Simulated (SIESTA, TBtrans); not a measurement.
**Transport through 1 layer of NaF(001) between Li(100) leads, first of a series**

How does the conductance change along a series of junctions, the first being 1 layer of NaF(001) between Li(100) leads? The current runs along the third cell vector; the first and last atoms are layers of the leads.

Method: LDA, numerical atomic orbitals (DZP), PseudoDojo norm-conserving files converted to PSML; Green functions with half-infinite leads, in the first sound run; inputs show where later runs differ, in SIESTA 5.4.2 and TBtrans 5.4.2.

### 1. The starting structure

The cell holds 15 atoms: 13 Li, 1 F and 1 Na. Cell: a = 3.440 Å, b = 3.440 Å, c = 24.640 Å, α = 90.0°, β = 90.0°, γ = 90.0°. Regions: left electrode layer, 4 atoms (4 Li); scattering region, 7 atoms (5 Li, 1 F and 1 Na); right electrode layer, 4 atoms (4 Li). The structure's axis is c.

Coordinates:

```xyz
15
Lattice="3.4400 0.0000 0.0000 0.0000 3.4400 0.0000 0.0000 0.0000 24.6400" Properties=species:S:1:pos:R:3 pbc="T T T"
Li    0.0000    0.0000    0.8600
Li    1.7200    1.7200    2.5800
Li    0.0000    0.0000    4.3000
Li    1.7200    1.7200    6.0200
Li    0.0000    0.0000    7.7400
Li    1.7200    1.7200    9.4600
F     1.7200    1.7200   11.4600
Na    0.0000    0.0000   11.4600
Li    1.7200    1.7200   13.4600
Li    0.0000    0.0000   15.1800
Li    1.7200    1.7200   16.9000
Li    0.0000    0.0000   18.6200
Li    1.7200    1.7200   20.3400
Li    0.0000    0.0000   22.0600
Li    1.7200    1.7200   23.7800
```

### 2. One principal layer of the lead

The half-infinite leads enter through self-energies, which come from the Hamiltonian of one bulk principal layer. This run also gives the lead's Fermi level, to which the junction is matched.

ELEC.fdf

```
SystemLabel ELEC
NumberOfAtoms 4
NumberOfSpecies 3
%block ChemicalSpeciesLabel
  1 3 Li
  2 9 F
  3 11 Na
%endblock ChemicalSpeciesLabel
LatticeConstant 1.0 Ang
%block LatticeVectors
  3.440000 0.000000 0.000000
  0.000000 3.440000 0.000000
  0.000000 0.000000 6.880000
%endblock LatticeVectors
AtomicCoordinatesFormat Ang
%block AtomicCoordinatesAndAtomicSpecies
  0.000000 0.000000 0.860000 1
  1.720000 1.720000 2.580000 1
  0.000000 0.000000 4.300000 1
  1.720000 1.720000 6.020000 1
%endblock AtomicCoordinatesAndAtomicSpecies
XC.Functional LDA
XC.Authors PW92
PAO.BasisSize DZP
PAO.EnergyShift 0.01 Ry
PAO.SplitNorm 0.15
Mesh.Cutoff 300 Ry
ElectronicTemperature 300 K
Spin non-polarized
MaxSCFIterations 200
SCF.MustConverge true
SCF.DM.Tolerance 0.0001
SCF.H.Tolerance 0.001 eV
SCF.Mixer.Method Pulay
SCF.Mixer.Weight 0.05
SCF.Mixer.History 10
WriteMullikenPop 1
PAO.Polarization.NonPerturbative true
%block kgrid.MonkhorstPack
  8 0 0 0.0
  0 8 0 0.0
  0 0 14 0.0
%endblock kgrid.MonkhorstPack
Diag.ParallelOverK true
TS.HS.Save true
TS.DE.Save true
```

The run is started by

```console
$ OMP_NUM_THREADS=1 mpirun -n 4 siesta ELEC.fdf > s0.lead.out
```

The program printed:

```text
[set-up: chosen lines alone; mixer, timer, moment and ruler lines and repeats of a warning are left out throughout]
                           *  WELCOME TO SIESTA  *
reinit: Reading from file ELEC.fdf
reinit: System Label: ELEC
Semicore shell(s) with  2 electrons included in the valence for Li
Semicore shell(s) with  8 electrons included in the valence for Na
%block PAO.Basis                 # Define Basis set
# WARNING: This information might be incomplete!
Li                    3                    # Species label, number of l-shells
 n=1   0   1                         # n, l, Nzeta
   2.466
   1.000
 n=2   0   2                         # n, l, Nzeta
   9.023      6.830
   1.000      1.000
 n=2   1   1                         # n, l, Nzeta
   9.023
   1.000
F                     3                    # Species label, number of l-shells
 n=2   0   2                         # n, l, Nzeta
   3.234      2.067
   1.000      1.000
 n=2   1   2                         # n, l, Nzeta
   3.921      2.489
   1.000      1.000
 n=3   2   1                         # n, l, Nzeta
   3.921
   1.000
Na                    4                    # Species label, number of l-shells
 n=2   0   1                         # n, l, Nzeta
   2.620
   1.000
 n=3   0   2                         # n, l, Nzeta
   8.738      6.595
   1.000      1.000
 n=2   1   1                         # n, l, Nzeta
   3.009
   1.000
 n=3   1   1                         # n, l, Nzeta
   8.738
   1.000
%endblock PAO.Basis
siesta: System type = bulk
initatomlists: Number of atoms, orbitals, and projectors:      4    24    32
redata: Spin configuration                          = none
redata: Mesh Cutoff                                 =   300.0000 Ry
redata: Max. number of SCF Iter                     =      200
Total number of electrons:    12.000000
siesta: k-grid: Number of k-points = 488
Attempting to read DM from file... Failed...
InitMesh: MESH = 36 x 36 x 72 = 93312
InitMesh: Mesh cutoff (required, used) =   300.000   302.684 Ry
[...]
iscf     Eharris(eV)        E_KS(eV)     FreeEng(eV)     dDmax    Ef(eV) dHmax(eV)
   scf:    1     -765.602563     -773.821663     -773.825441  0.727656 -6.227451  0.408976
   scf:    2     -773.821829     -773.821746     -773.825525  0.000417 -6.228481  0.387336
   scf:    3     -773.823121     -773.822454     -773.826257  0.007575 -6.246978  0.000459
   scf:    4     -773.822454     -773.822454     -773.826257  0.000212 -6.247385  0.001757
   scf:    5     -773.822454     -773.822454     -773.826257  0.000035 -6.247327  0.000208
SCF Convergence by DM+H criterion
max |DM_out - DM_in|         :     0.0000348411
max |H_out - H_in|      (eV) :     0.0002083776
SCF cycle converged after 5 iterations
[...]
siesta: E_KS(eV) =             -773.8225
[...]
Max    0.000000    constrained
[...]
siesta: Final energy (eV):
siesta:  Band Struct. =    -446.130459
siesta:       Kinetic =     560.090836
siesta:       Hartree =     192.998135
siesta:         Edftu =       0.000000
siesta:       Eso     =       0.000000
siesta:    Ext. field =       0.000000
siesta:         Exch. =    -152.804665
siesta:         Corr. =     -18.224107
siesta:     Bulk bias =       0.000000
siesta:   Exch.-corr. =    -171.028772
siesta:  Ion-electron =   -1167.865895
siesta:       Ion-ion =    -188.016757
siesta:       Ekinion =       0.000000
siesta: D3 dispersion =       0.000000
siesta:         Total =    -773.822454
siesta:         Fermi =      -6.247327
[...]
WARNING: BASIS_ENTHALPY and BASIS_HARRIS_ENTHALPY files are deprecated. They will be removed in future releases.
[...]
Mulliken Atomic Populations:
Atom #   charge [q] valence [e]  Species
     1     0.000000    3.000000  Li
     2     0.000000    3.000000  Li
     3    -0.000000    3.000000  Li
     4    -0.000000    3.000000  Li
--------------------
 Total     0.000000
[...]
Job completed
Job completed
```

It took 3.1 s on 4 MPI ranks of INTEL XEON PLATINUM 8581C at 2.30GHz (Emerald Rapids), shared host; peak memory 0.74 GiB.

This step gave:

```
free energy                                    : -773.8263 eV
Fermi energy                                   : -6.247 eV
orbitals                                       : 24
largest coupling past the next principal layer : 0.002765 eV
```

SIESTA lists orbital radii in bohr. The longest on the lead's atoms, 9.02 bohr, is 4.77 Å, so two such orbitals overlap up to 9.55 Å; the nearest atoms of layers two apart are 8.94 Å apart. The projectors of the pseudopotentials let the Hamiltonian reach a little farther than the overlap.

The open system couples each principal layer to its neighbours alone. The stored Hamiltonian's elements past the next layer are 0.0028 eV at most, small enough to leave out.

### 3. Self-consistent junction, 0 V, 15 atoms, case layers 1

This step: LDA, numerical atomic orbitals (DZP), PseudoDojo norm-conserving files converted to PSML; periodic run of the junction (SIESTA 5.4.2).

The junction runs as a periodic cell, and its Hamiltonian is saved for the transmission.

DEV.fdf

```
SystemLabel DEV
NumberOfAtoms 15
NumberOfSpecies 3
%block ChemicalSpeciesLabel
  1 3 Li
  2 9 F
  3 11 Na
%endblock ChemicalSpeciesLabel
LatticeConstant 1.0 Ang
%block LatticeVectors
  3.440000 0.000000 0.000000
  0.000000 3.440000 0.000000
  0.000000 0.000000 24.640000
%endblock LatticeVectors
AtomicCoordinatesFormat Ang
%block AtomicCoordinatesAndAtomicSpecies
  0.000000 0.000000 0.860000 1
  1.720000 1.720000 2.580000 1
  0.000000 0.000000 4.300000 1
  1.720000 1.720000 6.020000 1
  0.000000 0.000000 7.740000 1
  1.720000 1.720000 9.460000 1
  1.720000 1.720000 11.460000 2
  0.000000 0.000000 11.460000 3
  1.720000 1.720000 13.460000 1
  0.000000 0.000000 15.180000 1
  1.720000 1.720000 16.900000 1
  0.000000 0.000000 18.620000 1
  1.720000 1.720000 20.340000 1
  0.000000 0.000000 22.060000 1
  1.720000 1.720000 23.780000 1
%endblock AtomicCoordinatesAndAtomicSpecies
XC.Functional LDA
XC.Authors PW92
PAO.BasisSize DZP
PAO.EnergyShift 0.01 Ry
PAO.SplitNorm 0.15
Mesh.Cutoff 300 Ry
ElectronicTemperature 300 K
Spin non-polarized
MaxSCFIterations 200
SCF.MustConverge true
SCF.DM.Tolerance 0.0001
SCF.H.Tolerance 0.001 eV
SCF.Mixer.Method Pulay
SCF.Mixer.Weight 0.05
SCF.Mixer.History 10
WriteMullikenPop 1
PAO.Polarization.NonPerturbative true
%block kgrid.MonkhorstPack
  8 0 0 0.0
  0 8 0 0.0
  0 0 2 0.0
%endblock kgrid.MonkhorstPack
%block TS.Elecs
  Left
  Right
%endblock TS.Elecs
%block TS.Elec.Left
  HS ELEC.TSHS
  DM-init bulk
  chemical-potential Left
  semi-inf-direction -A3
  electrode-position 1
  bulk true
  Eta 0.0001 eV
  Out-of-core true
  tbt.Out-of-core false
%endblock TS.Elec.Left
%block TS.Elec.Right
  HS ELEC.TSHS
  DM-init bulk
  chemical-potential Right
  semi-inf-direction +A3
  electrode-position end -1
  bulk true
  Eta 0.0001 eV
  Out-of-core true
  tbt.Out-of-core false
%endblock TS.Elec.Right
%block TS.ChemPots
  Left
  Right
%endblock TS.ChemPots
%block TS.ChemPot.Left
  mu V/2
  contour.eq
    begin
      C-Left
      T-Left
    end
%endblock TS.ChemPot.Left
%block TS.Contour.C-Left
  part circle
  from -80.0 eV + V/2 to -10 kT + V/2
  points 40
  method g-legendre
%endblock TS.Contour.C-Left
%block TS.Contour.T-Left
  part tail
  from prev to inf
  points 10
  method g-fermi
%endblock TS.Contour.T-Left
%block TS.ChemPot.Right
  mu -V/2
  contour.eq
    begin
      C-Right
      T-Right
    end
%endblock TS.ChemPot.Right
%block TS.Contour.C-Right
  part circle
  from -80.0 eV - V/2 to -10 kT - V/2
  points 40
  method g-legendre
%endblock TS.Contour.C-Right
%block TS.Contour.T-Right
  part tail
  from prev to inf
  points 10
  method g-fermi
%endblock TS.Contour.T-Right
TS.Elecs.Neglect.Principal true
TS.Contours.Eq.Pole 2.5 eV
%block TS.Contours.nEq
  neq
%endblock TS.Contours.nEq
%block TS.Contour.nEq.neq
  part line
  from -|V|/2 - 5 kT to |V|/2 + 5 kT
  delta 0.02 eV
  method mid-rule
%endblock TS.Contour.nEq.neq
Diag.ParallelOverK true
SaveElectrostaticPotential true
DM.UseSaveDM true
SolutionMethod diagon
TS.HS.Save true
```

The run is started by

```console
$ OMP_NUM_THREADS=1 mpirun -n 4 siesta DEV.fdf > s0.scf0.out
```

The program printed:

```text
[set-up: chosen lines alone; mixer, timer, moment and ruler lines and repeats of a warning are left out throughout]
                           *  WELCOME TO SIESTA  *
reinit: Reading from file DEV.fdf
reinit: System Label: DEV
Semicore shell(s) with  2 electrons included in the valence for Li
Semicore shell(s) with  8 electrons included in the valence for Na
# WARNING: This information might be incomplete!
siesta: System type = bulk
initatomlists: Number of atoms, orbitals, and projectors:     15   100   125
redata: Spin configuration                          = none
redata: Mesh Cutoff                                 =   300.0000 Ry
redata: Max. number of SCF Iter                     =      200
Total number of electrons:    55.000000
siesta: k-grid: Number of k-points = 77
Attempting to read DM from file... Failed...
InitMesh: MESH = 36 x 36 x 270 = 349920
InitMesh: Mesh cutoff (required, used) =   300.000   302.684 Ry
[...]
iscf     Eharris(eV)        E_KS(eV)     FreeEng(eV)     dDmax    Ef(eV) dHmax(eV)
   scf:    1    -4381.060234    -4419.974886    -4419.995512  0.816682 -6.086724 22.393113
   scf:    2    -4381.510282    -4415.425324    -4415.443367  0.072476 -6.044380 21.503681
   scf:    3    -4423.447935    -4425.858205    -4425.877254  0.051004 -6.036247  8.929357
   scf:    4    -4426.225894    -4426.278683    -4426.298256  0.027032 -6.017455  3.437132
   scf:    5    -4424.818091    -4425.979101    -4425.995907  0.037410 -6.012976  7.134549
   scf:    6    -4422.977437    -4425.745690    -4425.766602  0.039754 -5.990535  5.915981
   scf:    7    -4426.695360    -4426.520781    -4426.539965  0.019516 -5.999540  0.906386
   scf:    8    -4426.544439    -4426.539668    -4426.558561  0.001646 -6.000460  0.631401
   scf:    9    -4426.510237    -4426.528406    -4426.547500  0.001234 -5.999818  0.698807
   scf:   10    -4426.537440    -4426.542012    -4426.561461  0.019627 -6.002363  0.757585
   scf:   11    -4426.543606    -4426.542844    -4426.562275  0.001090 -6.002386  0.676708
   scf:   12    -4426.505923    -4426.541086    -4426.559957  0.007064 -6.006284  0.743290
   scf:   13    -4426.554262    -4426.550155    -4426.569235  0.002293 -6.005020  0.208119
   scf:   14    -4426.550522    -4426.550998    -4426.570140  0.001840 -6.005453  0.047070
   scf:   15    -4426.551082    -4426.551053    -4426.570181  0.000609 -6.005323  0.023880
   scf:   16    -4426.551076    -4426.551070    -4426.570191  0.000108 -6.005388  0.003973
   scf:   17    -4426.551059    -4426.551065    -4426.570192  0.000300 -6.005539  0.001827
   scf:   18    -4426.551062    -4426.551064    -4426.570192  0.000090 -6.005580  0.003970
   scf:   19    -4426.551058    -4426.551061    -4426.570192  0.000013 -6.005574  0.002046
   scf:   20    -4426.551063    -4426.551062    -4426.570192  0.000038 -6.005590  0.000296
SCF Convergence by DM+H criterion
max |DM_out - DM_in|         :     0.0000375094
max |H_out - H_in|      (eV) :     0.0002959985
SCF cycle converged after 20 iterations
[...]
siesta: E_KS(eV) =            -4426.5511
[...]
Max    0.394110    constrained
[...]
siesta: Final energy (eV):
siesta:  Band Struct. =   -1881.057524
siesta:       Kinetic =    3015.180496
siesta:       Hartree =    3291.504232
siesta:         Edftu =       0.000000
siesta:       Eso     =       0.000000
siesta:    Ext. field =       0.000000
siesta:         Exch. =    -796.235227
siesta:         Corr. =     -89.260582
siesta:     Bulk bias =       0.000000
siesta:   Exch.-corr. =    -885.495809
siesta:  Ion-electron =  -10343.048952
siesta:       Ion-ion =     495.308971
siesta:       Ekinion =       0.000000
siesta: D3 dispersion =       0.000000
siesta:         Total =   -4426.551062
siesta:         Fermi =      -6.005590
siesta: Atomic forces (eV/Ang):
siesta:      1    0.000000    0.000000   -0.008991
siesta:      2   -0.000000    0.000000   -0.022997
siesta:      3   -0.000000   -0.000000    0.013154
siesta:      4   -0.000000    0.000000    0.016424
siesta:      5    0.000000    0.000000   -0.055739
siesta:      6   -0.000000   -0.000000    0.394110
siesta:      7    0.000000   -0.000000    0.000676
siesta:      8   -0.000000   -0.000000    0.000333
siesta:      9   -0.000000   -0.000000   -0.393365
siesta:     10    0.000000    0.000000    0.054945
siesta:     11   -0.000000   -0.000000   -0.015285
siesta:     12   -0.000000   -0.000000   -0.013484
siesta:     13   -0.000000   -0.000000    0.022161
siesta:     14    0.000000   -0.000000    0.009206
siesta:     15   -0.000000   -0.000000    0.000274
siesta: ----------------------------------------
siesta:    Tot   -0.000000   -0.000000    0.001422
[...]
WARNING: BASIS_ENTHALPY and BASIS_HARRIS_ENTHALPY files are deprecated. They will be removed in future releases.
[...]
Mulliken Atomic Populations:
Atom #   charge [q] valence [e]  Species
     1     0.001030    2.998970  Li
     2     0.002982    2.997018  Li
     3    -0.000316    3.000316  Li
     4     0.036044    2.963956  Li
     5    -0.039055    3.039055  Li
     6     0.026965    2.973035  Li
     7    -0.361851    7.361851  F
     8     0.303728    8.696272  Na
     9     0.026955    2.973045  Li
    10    -0.039057    3.039057  Li
    11     0.036080    2.963920  Li
    12    -0.000337    3.000337  Li
    13     0.002959    2.997041  Li
    14     0.001034    2.998966  Li
    15     0.002840    2.997160  Li
--------------------
 Total    -0.000000
[...]
Job completed
Job completed
```

Elapsed: 16 s, on 4 MPI ranks; peak memory 0.92 GiB.

Numbers from this step:

| Item | Value |
| --- | --- |
| free energy | -4426.5702 eV |
| Fermi energy | -6.006 eV |
| orbitals | 100 |
| lead step | 0.002548 eV |

This run is periodic; the leads' self-energies come in only at the next step. Counted from each run's Fermi level, the end layer's on-site energies lie 0.0025 eV from those of the bulk electrode, a small step on average.

(Part 1 of 4 ends here.)

[Logs are printed without paths, hosts, clocks, repeated set-up lines and the standing remarks that a program may print on its own settings, such as how far it seeks lower states.]

[Hosts, paths, dates, database ids (printed as entryN), source tags and the programs' standing remarks are cut or masked in the printed files.]

[The hand estimate by Mott's formula is printed only where it lies within 25 % of the full integral.]
